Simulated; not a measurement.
# Thickness series of a Mo/SiC/Mo junction, part 6 of 7

Wanted: T(E), the conductance and its decay constant for Mo/SiC/Mo. Both electrodes are Mo bcc(001); the barrier is SiC zinc blende(001) (C and C faces). In the first transport cell, after relaxation, the nearest pair of electrode and barrier is Mo–C at 2.11 Å, at a slant, at the lower face and Mo–C at 2.13 Å, at a slant, at the upper one. All share a net of side 3.097 Å, which strains the lower electrode by -1.7 % and the barrier by +0.0 %, against typed lattice constants near PBE's. The first steps treat the bulk electrodes alone.

PBE DFT, plane waves, PAW files (the session's first sound run).

So far, transmission at the Fermi level (a spin, zone mean): step 4 (transmission over a wide range of energy) 0.00324; step 6 (conductance, atomic planes in the barrier 7, gap between the electrodes 9.49 Å) 0.0148; step 7 (conductance, 31 atoms) 0.00426; step 8 (conductance on a fine mesh, atomic planes in the barrier 11, gap between the …) 0.00102; step 10 (conductance, atomic planes in the barrier 15, gap between the electrodes 18.25 Å) 8.3e-5.

## Step 11: Conductance on a fine mesh, atomic planes in the barrier 19, gap between the electrodes 22.62 Å

Level of this step: PBE DFT, plane waves, PAW files; ballistic transmission by layer matching between semi-infinite leads.

System of this step: Mo/SiC/Mo. The cell holds 41 atoms: 22 Mo, 10 C and 9 Si. Its edges and angles: a = 3.097 Å, b = 3.097 Å, c = 68.791 Å, α = 90.0°, β = 90.0°, γ = 90.0°. Regions: left electrode, 11 atoms (11 Mo); barrier, 19 atoms (10 C and 9 Si); right electrode, 11 atoms (11 Mo). Vacuum lies along c.

Barrier layers are added or taken out in the middle, and the relaxed faces stay.

File input.yaml:

```yaml
crystal:
  lattice:
    - [3.097, 0.0, 0.0]
    - [0.0, 3.097, 0.0]
    - [0.0, 0.0, 68.7906293649]
  atoms:
    - { symbol: Mo, position: [0.0, 0.0, 0.1017580456] }
    - { symbol: Mo, position: [0.5, 0.5, 0.1250623726] }
    - { symbol: Mo, position: [0.0, 0.0, 0.1483666997] }
    - { symbol: Mo, position: [0.5, 0.5, 0.1716710267] }
    - { symbol: Mo, position: [0.0, 0.0, 0.1949753538] }
    - { symbol: Mo, position: [0.5, 0.5, 0.2182796808] }
    - { symbol: Mo, position: [0.0, 0.0, 0.2415840079] }
    - { symbol: Mo, position: [0.5, 0.5, 0.2648883349] }
    - { symbol: Mo, position: [0.0, 0.0, 0.2881926619] }
    - { symbol: Mo, position: [0.5, 0.5, 0.311496989] }
    - { symbol: Mo, position: [0.0, 0.0, 0.335512619] }
    - { symbol: C, position: [0.5, 0.0, 0.3563466987] }
    - { symbol: Si, position: [0.5, 0.5, 0.3718114743] }
    - { symbol: C, position: [0.0, 0.5, 0.3880882257] }
    - { symbol: Si, position: [0.0, 0.0, 0.4037652084] }
    - { symbol: C, position: [0.5, 0.0, 0.419865159] }
    - { symbol: Si, position: [0.5, 0.5, 0.4355792448] }
    - { symbol: C, position: [0.0, 0.5, 0.4516791954] }
    - { symbol: Si, position: [0.0, 0.0, 0.4673932811] }
    - { symbol: C, position: [0.5, 0.0, 0.4834932317] }
    - { symbol: Si, position: [0.5, 0.5, 0.4992073175] }
    - { symbol: C, position: [0.0, 0.5, 0.5153072681] }
    - { symbol: Si, position: [0.0, 0.0, 0.5310213539] }
    - { symbol: C, position: [0.5, 0.0, 0.5471213045] }
    - { symbol: Si, position: [0.5, 0.5, 0.5628353902] }
    - { symbol: C, position: [0.0, 0.5, 0.5789353408] }
    - { symbol: Si, position: [0.0, 0.0, 0.5946494266] }
    - { symbol: C, position: [0.5, 0.0, 0.6107490737] }
    - { symbol: Si, position: [0.5, 0.5, 0.6264717038] }
    - { symbol: C, position: [0.0, 0.5, 0.6431210041] }
    - { symbol: Mo, position: [0.5, 0.5, 0.6643818124] }
    - { symbol: Mo, position: [0.0, 0.0, 0.688503011] }
    - { symbol: Mo, position: [0.5, 0.5, 0.7118073381] }
    - { symbol: Mo, position: [0.0, 0.0, 0.7351116651] }
    - { symbol: Mo, position: [0.5, 0.5, 0.7584159921] }
    - { symbol: Mo, position: [0.0, 0.0, 0.7817203192] }
    - { symbol: Mo, position: [0.5, 0.5, 0.8050246462] }
    - { symbol: Mo, position: [0.0, 0.0, 0.8283289733] }
    - { symbol: Mo, position: [0.5, 0.5, 0.8516333003] }
    - { symbol: Mo, position: [0.0, 0.0, 0.8749376274] }
    - { symbol: Mo, position: [0.5, 0.5, 0.8982419544] }
kpoints:
  mp_grid: { grid: [10, 10, 1] }
scf:
  occupations: { method: fermi_dirac, width: 0.1 }
  max_iter: 150
hamiltonian:
  xc: pbe
output:
  transmission:
    kmesh: [26, 26]
    e_range: [-0.26, 0.27]
    de: 0.0375
    leads: [[4, 5], [35, 36]]
```

Command:

```console
$ dft run input.yaml --threads 4 --pin off --max-ram 12288MiB --backend cpu --events-out ev --progress --plain --runs-dir out
```

Numbers of over 12 decimals in the logs are rounded to 6 here.

What it wrote:

```text
[...]
Crystal: 41 atoms, lattice volume = 659.799 Å³
Basis set: ecut = 420 eV, 12965 PW (Γ)
Bands: 233, of which v1, the nominal top of the filled ones, is band 192 counted from 1 (191 counted from 0)
Symmetry: 4 space group operations
[...]
k-points: 36 of 100
[...]
channels       : 1.618343e0 a spin
[...]
slowest decay  : 0.0395 /Å at (0.5000, 0.1923)
[...]
filled         : 23.5 meV under the level at which it is neutral
    channels       : 1.559172e0 a spin
[...]
slowest decay  : 0.0322 /Å at (0.5000, 0.1923)
  junction   : crystal 0 to crystal 1, 14.91 to 53.67 Å
    transmission   : 9.219152e-6 a spin
[...]
resistance     : 1.3186e2 Ω µm² beyond half of each lead's own
[key lines of the parts left out:]
SCF converged after 13 iterations
Free energy (F): -117260.365619 eV
Fermi energy:    13.269262 eV
```

It took 12 min on 4 threads of Arm Neoverse V2, shared host; peak memory 5.4 GiB.

G = 7.6e9 S/m² (1/G = 132 Ω µm²), 0.11 times the step before of this kind. Apart from band edges and resonances, the largest error estimate is 48 %, from the mesh across the current. For edges and narrow resonances that could lie between the energies solved the program puts 152 %, while dropping every other energy moves G by 0.2 %. In the worse lead the potential repeats within 51 meV, which the program flags as too much for a lead, so G carries that doubt.

## Step 12: Conductance, atomic planes in the barrier 21, gap between the electrodes 24.81 Å

System of this step: Mo/SiC/Mo. The cell holds 43 atoms: 22 Mo, 11 C and 10 Si. Cell: a = 3.097 Å, b = 3.097 Å, c = 70.979 Å, α = 90.0°, β = 90.0°, γ = 90.0°. Regions: left electrode, 11 atoms (11 Mo); barrier, 21 atoms (11 C and 10 Si); right electrode, 11 atoms (11 Mo). Vacuum lies along c.

Barrier layers are added or taken out in the middle, and the relaxed faces stay.

File input.yaml:

```yaml
crystal:
  lattice:
    - [3.097, 0.0, 0.0]
    - [0.0, 3.097, 0.0]
    - [0.0, 0.0, 70.9791369488]
  atoms:
    - { symbol: Mo, position: [0.0, 0.0, 0.0986205285] }
    - { symbol: Mo, position: [0.5, 0.5, 0.1212063107] }
    - { symbol: Mo, position: [0.0, 0.0, 0.1437920928] }
    - { symbol: Mo, position: [0.5, 0.5, 0.166377875] }
    - { symbol: Mo, position: [0.0, 0.0, 0.1889636571] }
    - { symbol: Mo, position: [0.5, 0.5, 0.2115494393] }
    - { symbol: Mo, position: [0.0, 0.0, 0.2341352214] }
    - { symbol: Mo, position: [0.5, 0.5, 0.2567210036] }
    - { symbol: Mo, position: [0.0, 0.0, 0.2793067857] }
    - { symbol: Mo, position: [0.5, 0.5, 0.3018925679] }
    - { symbol: Mo, position: [0.0, 0.0, 0.3251677213] }
    - { symbol: C, position: [0.5, 0.0, 0.3453594215] }
    - { symbol: Si, position: [0.5, 0.5, 0.36034737] }
    - { symbol: C, position: [0.0, 0.5, 0.3761222585] }
    - { symbol: Si, position: [0.0, 0.0, 0.3913158711] }
    - { symbol: C, position: [0.5, 0.0, 0.4069194101] }
    - { symbol: Si, position: [0.5, 0.5, 0.4221489817] }
    - { symbol: C, position: [0.0, 0.5, 0.4377525208] }
    - { symbol: Si, position: [0.0, 0.0, 0.4529820924] }
    - { symbol: C, position: [0.5, 0.0, 0.4685856314] }
    - { symbol: Si, position: [0.5, 0.5, 0.483815203] }
    - { symbol: C, position: [0.0, 0.5, 0.4994187421] }
    - { symbol: Si, position: [0.0, 0.0, 0.5146483137] }
    - { symbol: C, position: [0.5, 0.0, 0.5302518527] }
    - { symbol: Si, position: [0.5, 0.5, 0.5454814243] }
    - { symbol: C, position: [0.0, 0.5, 0.5610849634] }
    - { symbol: Si, position: [0.0, 0.0, 0.576314535] }
    - { symbol: C, position: [0.5, 0.0, 0.5919180741] }
    - { symbol: Si, position: [0.5, 0.5, 0.6071476457] }
    - { symbol: C, position: [0.0, 0.5, 0.6227508906] }
    - { symbol: Si, position: [0.0, 0.0, 0.6379887431] }
    - { symbol: C, position: [0.5, 0.0, 0.6541246937] }
    - { symbol: Mo, position: [0.0, 0.0, 0.6747299651] }
    - { symbol: Mo, position: [0.5, 0.5, 0.6981074321] }
    - { symbol: Mo, position: [0.0, 0.0, 0.7206932143] }
    - { symbol: Mo, position: [0.5, 0.5, 0.7432789964] }
    - { symbol: Mo, position: [0.0, 0.0, 0.7658647786] }
    - { symbol: Mo, position: [0.5, 0.5, 0.7884505607] }
    - { symbol: Mo, position: [0.0, 0.0, 0.8110363429] }
    - { symbol: Mo, position: [0.5, 0.5, 0.833622125] }
    - { symbol: Mo, position: [0.0, 0.0, 0.8562079072] }
    - { symbol: Mo, position: [0.5, 0.5, 0.8787936893] }
    - { symbol: Mo, position: [0.0, 0.0, 0.9013794715] }
kpoints:
  mp_grid: { grid: [10, 10, 1] }
scf:
  occupations: { method: fermi_dirac, width: 0.1 }
  max_iter: 150
hamiltonian:
  xc: pbe
output:
  transmission:
    kmesh: [26, 26]
    e_range: [-0.26, 0.27]
    de: 0.0375
    leads: [[4, 5], [37, 38]]
```

What it wrote:

```text
[...]
Crystal: 43 atoms, lattice volume = 680.790 Å³
Basis set: ecut = 420 eV, 13397 PW (Γ)
Bands: 239, of which v1, the nominal top of the filled ones, is band 196 counted from 1 (195 counted from 0)
Symmetry: 4 space group operations
[...]
k-points: 36 of 100
[...]
channels       : 1.618343e0 a spin
[...]
slowest decay  : 0.0395 /Å at (0.5000, 0.1923)
[...]
filled         : 23.5 meV under the level at which it is neutral
    channels       : 1.559172e0 a spin
[...]
slowest decay  : 0.0321 /Å at (0.5000, 0.1923)
  junction   : crystal 0 to crystal 1, 14.91 to 55.86 Å
    transmission   : 3.555213e-6 a spin
[...]
resistance     : 3.3922e2 Ω µm² beyond half of each lead's own
[key lines of the parts left out:]
SCF converged after 14 iterations
Free energy (F): -118147.523744 eV
Fermi energy:    13.173120 eV
```

Run time: 12 min. Hardware: 4 threads; peak memory 5.7 GiB.

G = 2.9e9 S/m² (1/G = 339 Ω µm²), 0.39 times the step before of this kind. The largest error estimate is 73 %, from the mesh across the current. In the worse lead the potential repeats within 51 meV, which the program flags as too much for a lead, so G carries that doubt.

## Step 13: The series together

Times are for 4 threads of Arm Neoverse V2, shared host. The series side by side:

```csv
no.,gap between the electrodes (Å),junction conductance (S/m²),resistance-area product beyond the leads (Ω um²),time,memory (GiB)
1,7.3,5.54e13,0.01726,7.2 min,3.7
2,9.49,1.27e13,0.07824,7.6 min,4.0
3,11.68,3.48e12,0.2865,8.3 min,4.2
4,13.87,8.72e11,1.145,9 min,4.4
5,16.06,2.59e11,3.857,9.9 min,4.6
6,18.25,6.99e10,14.30,9.9 min,4.9
7,22.62,7.58e9,131.9,12 min,5.4
8,24.81,2.95e9,339.2,12 min,5.7
```

The runs together. The transmission, zone mean by energy, zero at the Fermi level:

```
energy (eV)     7.3    9.49    13.87   16.06   22.62   24.81
     -0.260  0.0861  0.0214  0.00155  4.0e-4  1.0e-5  3.2e-6
     -0.223  0.0812  0.0198  0.00147  3.7e-4  9.0e-6  2.9e-6
     -0.185  0.0806  0.0210  0.00155  3.7e-4  8.4e-6  2.8e-6
     -0.147  0.0701  0.0170  0.00132  3.6e-4  8.0e-6  2.7e-6
     -0.110  0.0701  0.0180  0.00147  4.3e-4  8.6e-6  2.9e-6
     -0.072  0.0684  0.0176  0.00122  3.5e-4  8.2e-6  3.0e-6
     -0.035  0.0656  0.0181  0.00120  3.4e-4  8.6e-6  3.3e-6
      0.003  0.0672  0.0148  0.00102  3.1e-4  9.2e-6  3.6e-6
      0.040  0.0713  0.0144   9.8e-4  3.0e-4  1.0e-5  4.0e-6
      0.077  0.0753  0.0162  0.00101  3.2e-4  1.1e-5  4.7e-6
      0.115  0.0807  0.0185  0.00110  3.6e-4  1.3e-5  5.8e-6
      0.152  0.0825  0.0215  0.00153  4.8e-4  1.6e-5  7.3e-6
      0.190  0.0876  0.0204  0.00137  4.3e-4  1.8e-5  8.9e-6
      0.228  0.0899  0.0190  0.00133  4.4e-4  2.1e-5  1.1e-5
      0.265   0.108  0.0206  0.00150  4.9e-4  2.7e-5  1.5e-5
```

## Step 14: Fit against thickness

This step: Fit of the logarithm of the conductance against the barrier's thickness, from PBE DFT, plane waves, PAW files.

No new run: the logarithm is fitted against the thickness.

This step gave:

| Property | Result |
| --- | --- |
| decay constant of the conductance | 0.56 Å⁻¹ |
| r.m.s. misfit of ln G | 0.19 |

From the end points alone, β = ln(5.54e+13 / 2.95e+09) / 17.51 Å = 9.84 / 17.51 Å = 0.56 Å⁻¹. One end point carries an error estimate of 73 %; a factor of 1.7 on it would move β by 0.03 Å⁻¹.

## Step 15: The same cell, other settings, 31 atoms

This step: PBE DFT, plane waves, PAW files; ballistic transmission by layer matching between semi-infinite leads; changed: output.transmission.e_range = [-80, 80], output.transmission.de = 5.

System of this step: Mo/SiC/Mo. The cell holds 31 atoms: 22 Mo, 5 C and 4 Si. Its edges and angles: a = 3.097 Å, b = 3.097 Å, c = 57.848 Å, α = 90.0°, β = 90.0°, γ = 90.0°. Regions: left electrode, 11 atoms (11 Mo); barrier, 9 atoms (5 C and 4 Si); right electrode, 11 atoms (11 Mo). Vacuum lies along c.

This run repeats an earlier one, its twin (the spectrum run, 9 atomic planes between the electrodes), with two settings changed (output.transmission.e_range, output.transmission.de; files written aside). The setting was drawn as a possible misstep, on purpose. Where the input is shown as a difference, that is against the step before, not the twin.

File input.yaml:

```yaml
crystal:
  lattice:
    - [3.097, 0.0, 0.0]
    - [0.0, 3.097, 0.0]
    - [0.0, 0.0, 57.8480914454]
  atoms:
    - { symbol: Mo, position: [0.0, 0.0, 0.1210065851] }
    - { symbol: Mo, position: [0.5, 0.5, 0.1487191558] }
    - { symbol: Mo, position: [0.0, 0.0, 0.1764317265] }
    - { symbol: Mo, position: [0.5, 0.5, 0.2041442972] }
    - { symbol: Mo, position: [0.0, 0.0, 0.2318568679] }
    - { symbol: Mo, position: [0.5, 0.5, 0.2595694386] }
    - { symbol: Mo, position: [0.0, 0.0, 0.2872820093] }
    - { symbol: Mo, position: [0.5, 0.5, 0.31499458] }
    - { symbol: Mo, position: [0.0, 0.0, 0.3427071507] }
    - { symbol: Mo, position: [0.5, 0.5, 0.3704197214] }
    - { symbol: Mo, position: [0.0, 0.0, 0.398978145] }
    - { symbol: C, position: [0.5, 0.0, 0.4237531968] }
    - { symbol: Si, position: [0.5, 0.5, 0.4421432875] }
    - { symbol: C, position: [0.0, 0.5, 0.4614989471] }
    - { symbol: Si, position: [0.0, 0.0, 0.480141386] }
    - { symbol: C, position: [0.5, 0.0, 0.4992868013] }
    - { symbol: Si, position: [0.5, 0.5, 0.5179733616] }
    - { symbol: C, position: [0.0, 0.5, 0.537118416] }
    - { symbol: Si, position: [0.0, 0.0, 0.5558151368] }
    - { symbol: C, position: [0.5, 0.0, 0.5756138168] }
    - { symbol: Mo, position: [0.0, 0.0, 0.600896317] }
    - { symbol: Mo, position: [0.5, 0.5, 0.6295802786] }
    - { symbol: Mo, position: [0.0, 0.0, 0.6572928493] }
    - { symbol: Mo, position: [0.5, 0.5, 0.68500542] }
    - { symbol: Mo, position: [0.0, 0.0, 0.7127179907] }
    - { symbol: Mo, position: [0.5, 0.5, 0.7404305614] }
    - { symbol: Mo, position: [0.0, 0.0, 0.7681431321] }
    - { symbol: Mo, position: [0.5, 0.5, 0.7958557028] }
    - { symbol: Mo, position: [0.0, 0.0, 0.8235682735] }
    - { symbol: Mo, position: [0.5, 0.5, 0.8512808442] }
    - { symbol: Mo, position: [0.0, 0.0, 0.8789934149] }
kpoints:
  mp_grid: { grid: [10, 10, 1] }
scf:
  occupations: { method: fermi_dirac, width: 0.1 }
  max_iter: 150
hamiltonian:
  xc: pbe
output:
  transmission:
    kmesh: [12, 12]
    e_range: [-80, 80]
    de: 5
    leads: [[4, 5], [25, 26]]
  dos: { projected: true, e_range: [-6, 5], de: 0.05 }
  write_potential: true
  write_density: true
  volumetric_format: npy
```

What it wrote:

```text
Error: inconsistent input (output.transmission.e_range, basis.ecutwfc): energies over 52 eV from the Fermi level are not served at this cutoff: ask for nearer ones, or raise it
```

Wall time 0.04 s (4 threads); peak memory 0.076 GiB.

The input was rejected at the start.

The program's message: “Error: inconsistent input (output.transmission.e_range, basis.ecutwfc): energies over 52 eV from the Fermi level are not served at this cutoff: ask for nearer ones, or raise it”

The change that led to it: output.transmission.e_range = [-80, 80] and output.transmission.de = 5.

(Part 6 of 7 ends here.)

[Logs are printed without paths, hosts, clocks, repeated set-up lines and the standing remarks that a program may print on its own settings, such as how far it seeks lower states.]

[Hosts, paths, dates, database ids (printed as entryN), source tags and the programs' standing remarks are cut or masked in the printed files.]
